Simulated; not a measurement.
Computed results, one entry a study.

## SnCl2 monolayer (1T): the cell at rest

The cell holds 3 atoms: 1 Sn and 2 Cl. Cell: a = 4.297 Å, b = 4.297 Å, c = 29.200 Å, α = 90.0°, β = 90.0°, γ = 120.0°. Vacuum lies along c.

```
Sn Cl
1.0
     4.29671    0.00000    0.00000
    -2.14836    3.72106    0.00000
     0.00000    0.00000   29.20000
Sn Cl
1 2
Cartesian
  0.0000 0.0000 10.0000
  0.0000 2.4807 11.4873
  2.1484 1.2404 8.5127
```

```yaml
method: DFT PBE, scalar-relativistic, plane waves, PAW
program: unnamed code
settings_of_one_run: cutoff 420 eV, 9×9×1 k-mesh, fixed occupations
cost: 4 runs, 13 s in all on 8 threads of Arm Neoverse V2, shared host (the runs of this entry)
notes: Values taken over the cell’s volume include its vacuum. The program’s warnings: xc potential rough in thin density. Spin-orbit coupling is left out, which can matter for the heavy elements here. The starting cell was built on a prototype and not taken from a measurement.
space_group_after_relaxation_within_0p01_a: P-3m1
lattice_constant_a: 4.297 Å
lattice_constant_b: 4.297 Å
area_per_atom: 5.33 Å²
gap_on_the_k_mesh: 2.38 eV
```

The largest force component left is 0.083 meV/Å, within the tolerances set. The relaxation keeps the symmetry of its start, so it says nothing on stability against lower symmetry.

### SnSe2 monolayer (1T): the cell at rest

The cell holds 3 atoms: 1 Sn and 2 Se. Cell: a = 3.868 Å, b = 3.868 Å, c = 29.927 Å, α = 90.0°, β = 90.0°, γ = 120.0°. Vacuum lies along c.

```
Sn Se
1.0
     3.86848    0.00000    0.00000
    -1.93424    3.35020    0.00000
     0.00000    0.00000   29.92720
Sn Se
1 2
Direct
  0.00000 0.00000 0.33414
  0.33333 0.66667 0.38744
  0.66667 0.33333 0.28085
```

```yaml
method: DFT PBE, scalar-relativistic, plane waves, PAW
program: unnamed code
settings_of_one_run: cutoff 420 eV, 9×9×1 k-mesh, fixed occupations
cost: 4 runs, 19 s in all on 8 threads of Arm Neoverse V2, shared host (the runs of this entry)
notes: Values taken over the cell’s volume include its vacuum. Spin-orbit coupling is left out, which can matter for the heavy elements here. The starting cell was built on a prototype and not taken from a measurement.
space_group_after_relaxation_within_0p01_a: P-3m1
lattice_constant_a: 3.868 Å
lattice_constant_b: 3.868 Å
area_per_atom: 4.32 Å²
gap_on_the_k_mesh: 0.846 eV
```

The largest force component left is 0.014 meV/Å, within the tolerances set. The relaxation keeps the symmetry of its start, so it says nothing on stability against lower symmetry.

[Logs are printed without paths, hosts, clocks, repeated set-up lines and the standing remarks that a program may print on its own settings, such as how far it seeks lower states.]

[Hosts, paths, dates, database ids (printed as entryN), source tags and the programs' standing remarks are cut or masked in the printed files.]
